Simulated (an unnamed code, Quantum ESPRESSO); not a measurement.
# 1T-TiTe2, 1 layer in a field-effect set-up, part 2 of 8

Wanted: induced charge and band edges of 1T-TiTe2, 1 layer beside a charged plate.

Quantum ESPRESSO 7.5; plane-wave DFT, LDA, GBRV ultrasoft pseudopotentials; geometry by the unnamed code with PAW datasets.

So far: The starting structure; Geometry from the unnamed code.

## 3. Ground state: neutral sheet, no gate

The neutral sheet is the reference for densities and bands.

Level of this step: plane-wave DFT, LDA, GBRV ultrasoft pseudopotentials (Quantum ESPRESSO 7.5).

File g0.in:

```
&control
  prefix = 'g0'
  outdir = './out'
  pseudo_dir = './pseudo'
  calculation = 'scf'
  tprnfor = .true.
  tefield = .true.
  dipfield = .true.
/
&system
  ibrav = 0
  nat = 3
  ntyp = 2
  ecutwfc = 40
  ecutrho = 200
  occupations = 'smearing'
  smearing = 'fd'
  degauss = 0.004
  edir = 3
  emaxpos = 0.213893
  eopreg = 0.01
  eamp = 0.0
  nbnd = 18
/
&electrons
  conv_thr = 1e-07
  mixing_beta = 0.4
  electron_maxstep = 120
  mixing_mode = 'local-TF'
/
ATOMIC_SPECIES
  Te  127.6000  te_lda_v1.uspp.F.UPF
  Ti  47.8670  ti_lda_v1.4.uspp.F.UPF
CELL_PARAMETERS angstrom
  3.75510596084128 0.00000000000000 0.00000000000000
  -1.87755298042064 3.25201715599092 0.00000000000000
  0.00000000000000 0.00000000000000 25.67592165310000
ATOMIC_POSITIONS crystal
  Te  0.666666666667 0.333333333333 0.432178117795
  Ti  0.000000000000 -0.000000000000 0.500000000817
  Te  0.333333333333 0.666666666667 0.567821881388
K_POINTS automatic
  12 12 1 0 0 0
```

On the command line:

```
$ OMP_NUM_THREADS=1 mpirun -n 4 pw.x -nk 4 -in g0.in > g0.out
```

The log of the run:

```text
Program PWSCF v.7.5 starts
[citation notice left out]

     Parallel version (MPI & OpenMP), running on       4 processor cores
     Number of MPI processes:                 4
     Threads/MPI process:                     1

     MPI processes distributed on     1 nodes
[...]
Current dimensions of program PWSCF are:
     Max number of different atomic species (ntypx) = 10
     Max number of k-points (npk) =  40000
     Max angular momentum in pseudopotentials (lmaxx) =  4
     Presently no symmetry can be used with electric field

     K-points division:     npool     =       4
     Subspace diagonalization in iterative solution of the eigenvalue problem:
     a serial algorithm will be used

     G-vector sticks info
     --------------------
     sticks:   dense  smooth     PW     G-vecs:    dense   smooth      PW
     Sum         685     559    187               100971    72429   13365

     Using Slab Decomposition

     bravais-lattice index     =            0
     lattice parameter (alat)  =       7.0961  a.u.
     unit-cell volume          =    2115.9123 (a.u.)^3
     number of atoms/cell      =            3
     number of atomic types    =            2
     number of electrons       =        24.00
     number of Kohn-Sham states=           18
     kinetic-energy cutoff     =      40.0000  Ry
     charge density cutoff     =     200.0000  Ry
     scf convergence threshold =      1.0E-07
     mixing beta               =       0.4000
     number of iterations used =            8  local-TF  mixing
     Exchange-correlation=  SLA  PZ   NOGX NOGC
                           (   1   1   0   0   0   0   0)

     celldm(1)=   7.096122  celldm(2)=   0.000000  celldm(3)=   0.000000
     celldm(4)=   0.000000  celldm(5)=   0.000000  celldm(6)=   0.000000

     crystal axes: (cart. coord. in units of alat)
               a(1) = (   1.000000   0.000000   0.000000 )
               a(2) = (  -0.500000   0.866025   0.000000 )
               a(3) = (   0.000000   0.000000   6.837602 )

     reciprocal axes: (cart. coord. in units 2 pi/alat)
               b(1) = (  1.000000  0.577350 -0.000000 )
               b(2) = (  0.000000  1.154701  0.000000 )
               b(3) = (  0.000000 -0.000000  0.146250 )

     PseudoPot. # 1 for Te read from file:
     ./pseudo/te_lda_v1.uspp.F.UPF
     Pseudo is Ultrasoft + core correction, Zval =  6.0
     Generated by new atomic code, or converted to UPF format
     Using radial grid of  891 points,  5 beta functions with:
                l(1) =   0
                l(2) =   0
                l(3) =   1
                l(4) =   1
                l(5) =   2
     Q(r) pseudized with  6 coefficients,  rinner =    1.800   1.800   1.800
                                                       1.800   1.800

     PseudoPot. # 2 for Ti read from file:
     ./pseudo/ti_lda_v1.4.uspp.F.UPF
     Pseudo is Ultrasoft + core correction, Zval = 12.0
     Generated by new atomic code, or converted to UPF format
     Using radial grid of  851 points,  6 beta functions with:
                l(1) =   0
                l(2) =   0
                l(3) =   1
                l(4) =   1
                l(5) =   2
                l(6) =   2
     Q(r) pseudized with  6 coefficients,  rinner =    1.000   1.000   1.000
                                                       1.000   1.000

     atomic species   valence    mass     pseudopotential
     Te                6.00   127.60000     Te( 1.00)
     Ti               12.00    47.86700     Ti( 1.00)

     No symmetry found

   Cartesian axes

     site n.     atom                  positions (alat units)
         1        Te     tau(   1) = (   0.5000000   0.2886751   2.9550621  )
         2        Ti     tau(   2) = (   0.0000000   0.0000000   3.4188012  )
         3        Te     tau(   3) = (  -0.0000000   0.5773503   3.8825403  )

     number of k points=    74  Fermi-Dirac smearing, width (Ry)=  0.0040
                       cart. coord. in units 2pi/alat
        k(    1) = (   0.0000000   0.0000000   0.0000000), wk =   0.0138889
        k(    2) = (   0.0000000   0.0962250   0.0000000), wk =   0.0277778
        k(    3) = (   0.0000000   0.1924501   0.0000000), wk =   0.0277778
        k(    4) = (   0.0000000   0.2886751   0.0000000), wk =   0.0277778
        k(    5) = (   0.0000000   0.3849002   0.0000000), wk =   0.0277778
        k(    6) = (   0.0000000   0.4811252   0.0000000), wk =   0.0277778
        k(    7) = (   0.0000000  -0.5773503   0.0000000), wk =   0.0138889
        k(    8) = (   0.0833333   0.0481125   0.0000000), wk =   0.0277778
        k(    9) = (   0.0833333   0.1443376   0.0000000), wk =   0.0277778
        k(   10) = (   0.0833333   0.2405626   0.0000000), wk =   0.0277778
[...]
k(   74) = (  -0.5000000  -0.8660254   0.0000000), wk =   0.0138889

     Dense  grid:   100971 G-vectors     FFT dimensions: (  32,  32, 225)

     Smooth grid:    72429 G-vectors     FFT dimensions: (  30,  30, 200)

     Initial potential from superposition of free atoms

     starting charge      22.9996, renormalised to      24.0000

     negative rho (up, down):  4.560E-03 0.000E+00

     Adding external electric field

     Computed dipole along edir(3) :
        Dipole                0.0000 Ry au,          0.0000 Debye
        Dipole field          0.0000 Ry au,

        Potential amp.       -0.0000 Ry
        Total length         48.0353 bohr

     Starting wfcs are   18 randomized atomic wfcs

     Self-consistent Calculation

     iteration #  1     ecut=    40.00 Ry     beta= 0.40
     Davidson diagonalization with overlap
     ethr =  1.00E-02,  avg # of iterations =  3.4

     negative rho (up, down):  2.057E-03 0.000E+00

     Adding external electric field

     Computed dipole along edir(3) :
        Dipole               -0.0700 Ry au,         -0.1778 Debye
        Dipole field         -0.0004 Ry au,

        Potential amp.        0.0399 Ry
        Total length         48.0353 bohr

     total energy              =    -172.46515161 Ry
     estimated scf accuracy    <       1.07987230 Ry

     iteration #  2     ecut=    40.00 Ry     beta= 0.40
[...]
negative rho (up, down):  1.455E-03 0.000E+00

[...]
Dipole               -0.1713 Ry au,         -0.4355 Debye
[...]
total energy              =    -172.45827341 Ry
     estimated scf accuracy    <       0.00339155 Ry

     iteration # 10     ecut=    40.00 Ry     beta= 0.40
[...]
negative rho (up, down):  8.713E-03 0.000E+00

[...]
Dipole               -0.1118 Ry au,         -0.2841 Debye
[...]
total energy              =    -172.45821964 Ry
     estimated scf accuracy    <       0.00160125 Ry

     iteration # 11     ecut=    40.00 Ry     beta= 0.40
[...]
negative rho (up, down):  7.006E-03 0.000E+00

[...]
Dipole               -0.0609 Ry au,         -0.1548 Debye
[...]
total energy              =    -172.45816900 Ry
     estimated scf accuracy    <       0.00050019 Ry

     iteration # 12     ecut=    40.00 Ry     beta= 0.40
[...]
negative rho (up, down):  7.188E-03 0.000E+00

[...]
Dipole               -0.0370 Ry au,         -0.0941 Debye
[...]
total energy              =    -172.45806359 Ry
     estimated scf accuracy    <       0.00051699 Ry

     iteration # 13     ecut=    40.00 Ry     beta= 0.40
[...]
negative rho (up, down):  5.011E-03 0.000E+00

[...]
Dipole               -0.0154 Ry au,         -0.0391 Debye
[...]
total energy              =    -172.45802052 Ry
     estimated scf accuracy    <       0.00009455 Ry

     iteration # 14     ecut=    40.00 Ry     beta= 0.40
[...]
negative rho (up, down):  4.653E-03 0.000E+00

[...]
Dipole               -0.0114 Ry au,         -0.0291 Debye
[...]
total energy              =    -172.45802074 Ry
     estimated scf accuracy    <       0.00005825 Ry

     iteration # 15     ecut=    40.00 Ry     beta= 0.40
[...]
negative rho (up, down):  3.761E-03 0.000E+00

[...]
Dipole               -0.0043 Ry au,         -0.0109 Debye
[...]
total energy              =    -172.45801262 Ry
     estimated scf accuracy    <       0.00002779 Ry

     iteration # 16     ecut=    40.00 Ry     beta= 0.40
[...]
negative rho (up, down):  3.878E-03 0.000E+00

[...]
Dipole                0.0009 Ry au,          0.0022 Debye
[...]
total energy              =    -172.45801458 Ry
     estimated scf accuracy    <       0.00000663 Ry

     iteration # 17     ecut=    40.00 Ry     beta= 0.40
[...]
negative rho (up, down):  3.915E-03 0.000E+00

[...]
Dipole               -0.0012 Ry au,         -0.0031 Debye
[...]
total energy              =    -172.45801604 Ry
     estimated scf accuracy    <       0.00000102 Ry

     iteration # 18     ecut=    40.00 Ry     beta= 0.40
[...]
negative rho (up, down):  3.927E-03 0.000E+00

[...]
Dipole               -0.0016 Ry au,         -0.0042 Debye
[...]
total energy              =    -172.45801606 Ry
     estimated scf accuracy    <       0.00000036 Ry

     iteration # 19     ecut=    40.00 Ry     beta= 0.40
[...]
negative rho (up, down):  3.939E-03 0.000E+00

[...]
Dipole               -0.0008 Ry au,         -0.0021 Debye
[...]
total energy              =    -172.45801604 Ry
     estimated scf accuracy    <       0.00000014 Ry

     iteration # 20     ecut=    40.00 Ry     beta= 0.40
[...]
negative rho (up, down):  3.994E-03 0.000E+00

[...]
Dipole                0.0007 Ry au,          0.0018 Debye
[...]
End of self-consistent calculation

          k = 0.0000 0.0000 0.0000 (  8995 PWs)   bands (ev):

   -58.7593 -35.3083 -35.3083 -35.2865 -13.8988 -13.0934  -6.0624  -3.3079
    -3.3079  -3.2698  -1.4462  -1.4462  -1.3871  -0.7124  -0.7124   1.5058
     1.5058   2.3049

          k = 0.0000 0.0962 0.0000 (  9033 PWs)   bands (ev):

   -58.7591 -35.3113 -35.3090 -35.2859 -13.8231 -13.0438  -5.9747  -3.7603
    -3.2963  -2.9263  -1.9119  -1.6689  -1.4305  -0.7150  -0.5658   1.0483
     1.4027   2.4506

          k = 0.0000 0.1925 0.0000 (  9009 PWs)   bands (ev):

   -58.7585 -35.3196 -35.3110 -35.2841 -13.6038 -12.9025  -5.7223  -4.2941
    -3.2808  -3.0535  -2.7195  -2.0348  -1.5240  -0.6585  -0.4264   0.4488
     1.2267   2.7749

          k = 0.0000 0.2887 0.0000 (  9020 PWs)   bands (ev):

   -58.7576 -35.3309 -35.3136 -35.2816 -13.2672 -12.6941  -5.3596  -4.8745
    -4.2056  -3.3133  -2.8561  -2.3108  -1.7112  -0.5863  -0.4589   0.3682
     1.1453   3.1902

          k = 0.0000 0.3849 0.0000 (  9044 PWs)   bands (ev):

   -58.7568 -35.3422 -35.3162 -35.2792 -12.8679 -12.4667  -5.6471  -5.2475
    -4.6812  -3.4188  -3.1826  -2.4360  -1.8755  -0.5731  -0.4891   0.7030
     1.1467   2.9400

          k = 0.0000 0.4811 0.0000 (  9050 PWs)   bands (ev):

   -58.7562 -35.3504 -35.3182 -35.2774 -12.5031 -12.2976  -6.3496  -5.6468
    -4.3127  -3.5308  -3.4730  -2.4696  -1.9659  -0.6598  -0.4093   1.0450
     1.1648   2.5300

[...]
the Fermi energy is    -1.8851 ev

!    total energy              =    -172.45801602 Ry
     estimated scf accuracy    <       0.00000006 Ry
     smearing contrib. (-TS)   =      -0.00093395 Ry
     internal energy E=F+TS    =    -172.45708208 Ry

     The total energy is F=E-TS. E is the sum of the following terms:
     one-electron contribution =    -955.64963003 Ry
     hartree contribution      =     477.19182987 Ry
     xc contribution           =     -46.65303311 Ry
     ewald contribution        =     352.65375119 Ry
     electric field correction =       0.00000000 Ry

     convergence has been achieved in  20 iterations

     negative rho (up, down):  3.994E-03 0.000E+00

     Forces acting on atoms (cartesian axes, Ry/au):

     atom    1 type  1   force =    -0.00000002    0.00000016    0.01987287
     atom    2 type  2   force =    -0.00000024   -0.00000026    0.00006176
     atom    3 type  1   force =     0.00000026    0.00000010   -0.01993463

     Total force =     0.028148     Total SCF correction =     0.000630

[...]
=------------------------------------------------------------------------------=
   JOB DONE.
=------------------------------------------------------------------------------=
```

Hardware: 4 MPI ranks of AMD EPYC 9R14 (Zen 4), shared host.

Numbers from this step:

```
free energy                          : -2346.4108 eV
energy at zero smearing              : -2346.4045 eV
Fermi energy                         : -1.885 eV
dipole along the normal              : 3.75e-4 e·Å
valence top, on the run's zero       : -1.446 eV
conduction bottom, on the run's zero : -1.998 eV
```

By band count these two levels touch or overlap: there is no gap, and they are no band edges.

The run needed 20 iterations to bring the estimated error under 1e-07 Ry.

## 4. Density by pp.x

The density shows how far the electrons spill into the vacuum.

File g0.rho.in:

```
&inputpp
  prefix = 'g0'
  outdir = './out'
  filplot = 'g0.rho.dat'
  plot_num = 0
/
```

On the command line:

```
$ OMP_NUM_THREADS=1 mpirun -n 4 pp.x -in g0.rho.in > g0.rho.out
```

The log of the run:

```text
[banner, memory and clock lines left out]
Program POST-PROC v.7.5 starts

          URL

     ./out/g0.save/

     IMPORTANT: XC functional enforced from input :
     Exchange-correlation= PZ
                           (   1   1   0   0   0   0   0)
     Any further DFT definition will be discarded
     Please, verify this is what you really want

     negative rho (up, down):  3.994E-03 0.000E+00

     Adding external electric field

     Computed dipole along edir(3) :
        Dipole                0.0007 Ry au,          0.0018 Debye
        Dipole field          0.0000 Ry au,

        Potential amp.       -0.0004 Ry
        Total length         48.0353 bohr

     Calling punch_plot, plot_num =   0
     Writing data to file  g0.rho.dat
     Message from routine chdens:
     namelist plot not found or invalid, exiting
```

This step gave:

| Item | Value |
| --- | --- |
| electrons by integration | 24.00 e |

Mean over planes. The valence density, planar mean by z:

| z (Å) | valence density, planar mean (e/Å³) |
| --- | --- |
| 7 | 2.4e-5 |
| 8 | 4.0e-4 |
| 9 | 0.00714 |
| 10 | 0.101 |
| 11 | 0.232 |
| 12 | 0.276 |
| 13 | 0.873 |
| 14 | 0.265 |
| 15 | 0.215 |
| 16 | 0.0461 |
| 17 | 0.00281 |
| 18 | 1.6e-4 |
| 19 | 9.7e-6 |

Valence density in the ca plane at fractional y = 0.333, with atoms of Te within 0.2 Å of it. It is the smooth field of the valence electrons, not physical close to the nuclei.

Ten even steps from '0' (0.00 e/Å³) to '9' (0.50 e/Å³), each cell a mean:
```
00000000000000001468996422233332100000000000
00000000000000013797689632111111000000000000
00000000000000014983459731111110000000000000
00000000000000014983459731111100000000000000
00000000000000013796689631111111000000000000
00000000000000001479997432223332100000000000
00000000000000000134554333345653210000000000
00000000000000000012222334567875310000000000
00000000000000000012222334567875310000000000
00000000000000000124444333456654210000000000
```
Columns run along c (16.0 Å, from fractional 0.15 to 0.78 of the cell), rows up along a (3.8 Å). Atoms in or near the plane, at fractional coordinates: Te at (0.43, 0.67).

## 5. Electrostatic potential

The neutral sheet's potential is written as the reference.

File g0.pot.in:

```
&inputpp
  prefix = 'g0'
  outdir = './out'
  filplot = 'g0.pot.dat'
  plot_num = 11
/
```

On the command line:

```
$ OMP_NUM_THREADS=1 mpirun -n 4 pp.x -in g0.pot.in > g0.pot.out
```

(Part 2 of 8 ends here.)

[Logs are printed without paths, hosts, clocks, repeated set-up lines and the standing remarks that a program may print on its own settings, such as how far it seeks lower states.]

[Hosts, paths, dates, database ids (printed as entryN), source tags and the programs' standing remarks are cut or masked in the printed files.]

[Maps of the electrostatic potential energy from the unnamed code leave out the sawtooth potential of an applied field or a dipole correction, so their vacuum need not be flat; planar profiles and work functions include it.]
